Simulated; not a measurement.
### Ti3Mo, from a guessed structure to a relaxed one

Symmetry: P6_3/mmc, No. 194, hexagonal system. The conventional cell has a = 5.735 Å, b = 5.735 Å, c = 4.711 Å, α = 90.00°, β = 90.00°, γ = 120.00°. Nearest to Mo lie 12 Ti at 2.87 Å. Ti has 8 Ti at 2.83 to 2.91 Å and 4 Mo at 2.87 Å nearest. Farther neighbours are not listed.

| Quantity | Value |
| --- | --- |
| method | DFT, PBE, plane-wave PAW, files of the set soft_1, scalar-relativistic, no spin, cell and ions relaxed at zero pressure; PAW set soft_1 (and 1 further level or step) |
| program | unnamed code |
| settings of one run | cutoff 420 eV, 5×5×6 k-mesh, Fermi-Dirac occupations, smearing width 0.05 eV, PAW set soft 1 |
| cost | 2 runs, 53 s in all on 4 threads of AMD EPYC 7R13 (Zen 3), shared host (the runs of this entry) |
| notes | Bands cross the Fermi level, so it is a metal or semimetal at this level. The runs have no spin, and magnetism wasn’t tested. |
| space group, relaxed | P6_3/mmc |
| conventional cell | a = 5.735, b = 5.735, c = 4.711 Å; α = 90.0°, β = 90.0°, γ = 120.0° |
| volume per atom | 16.77 Å³ (guess 17.60) |

Ti3Mo relaxes to P6_3/mmc with a = 5.735, b = 5.735 and c = 4.711 Å. The guessed volume was 5 % too large.

### A hypothetical structure for Ti3Mo

The structure is tetragonal, space group I4/mmm (No. 139). Conventional cell: a = 3.782 Å, b = 3.782 Å, c = 9.249 Å, α = 90.00°, β = 90.00°, γ = 90.00°. Mo has 12 Ti at 2.67 to 2.99 Å nearest. Ti has 4 Mo at 2.67 Å and 8 Ti at 2.99 Å nearest. Ti has 8 Ti at 2.67 to 2.99 Å and 4 Mo at 2.99 Å nearest. Farther neighbours are not listed.

* method: DFT, PBE, plane-wave PAW, files of the set soft_1, scalar-relativistic, no spin, cell and ions relaxed at zero pressure; PAW set soft_1 (and 1 further level or step)
* program: unnamed code
* settings of one run: cutoff 420 eV, 9×9×9 k-mesh, Fermi-Dirac occupations, smearing width 0.05 eV, PAW set soft 1
* cost: 2 runs, 30 s in all on 4 threads of AMD EPYC 7R13 (Zen 3), shared host (the runs of this entry)
* notes: Bands cross the Fermi level, so it is a metal or semimetal at this level. The runs have no spin, and magnetism wasn’t tested.
* space group, relaxed: I4/mmm
* conventional cell: a = 3.782, b = 3.782, c = 9.249 Å; α = 90.0°, β = 90.0°, γ = 90.0°
* volume per atom: 16.54 Å³ (guess 18.23)

Ti3Mo relaxes to I4/mmm with a = 3.782, b = 3.782 and c = 9.249 Å. The guessed volume was 10 % too large.

[Hosts, paths, dates, database ids (printed as entryN), source tags and the programs' standing remarks are cut or masked in the printed files.]
